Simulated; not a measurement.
The compound is CuF3 (honeycomb trihalide sheet).

The cell holds 8 atoms: 2 Cu and 6 F. Its edges and angles: a = 5.159 Å, b = 5.159 Å, c = 28.291 Å, α = 90.0°, β = 90.0°, γ = 120.0°. Vacuum lies along c.

```xyz
8
Lattice="4.2121 -2.1061 2.1061 -2.1061 -2.1061 -4.2121 16.3339 16.3339 -16.3339" Properties=species:S:1:pos:R:3
Cu    5.2671    3.1610   -7.3731
Cu    7.3731    3.1610   -5.2671
F     7.4153    5.0487   -5.0487
F     5.0487    5.0487   -7.4153
F     7.1548    3.2031   -7.1548
F     7.3310    3.3793   -3.3793
F     3.3793    3.3793   -7.3310
F     5.4854    3.1188   -5.4854
```

The structure was relaxed with PBEsol. The structure was generated from a model, not taken from a measurement. The runs that relaxed it are not among those shown. The program's search for lower electronic states was switched off, so nothing shows that the state found is the lowest. PAW set soft_2, made with PBE.

A constrained-RPA run (non-magnetic PBEsol; Cu eg, bands v2 to c2, 6×6×1 mesh, medium accuracy) builds 4 functions on bands 0.65 eV wide, with 4.0 electrons in the window. The bare on-site interaction is 14.3 eV and the bare J 0.80 eV.

What U and J survive the screening?

On the Cu eg shell, U = 4.33 eV (30 % of the bare value), U′ = 3.50 eV, J = 0.42 eV.

The parent state is non-magnetic and the interaction static (zero frequency); U depends on the window and the orbitals, so it belongs to this model alone.

The run (SCF and constrained RPA, PBEsol, CuF3, 8 atoms, k-mesh 6×6×1, cutoff 420 eV, screening k-mesh 6×6×1) took 18 min on 4 threads of Arm Neoverse V1, shared host.

[Paths, hosts, dates, memory and timing lines, banners, echoed tables and standing remarks are left out of the program output.]

[Logs are printed without paths, hosts, clocks, repeated set-up lines and the standing remarks that a program may print on its own settings, such as how far it seeks lower states.]

[Runs of the session that timed out or met a known fault of the program may be left out.]

[Hosts, paths, dates, database ids (printed as entryN), source tags and the programs' standing remarks are cut or masked in the printed files.]
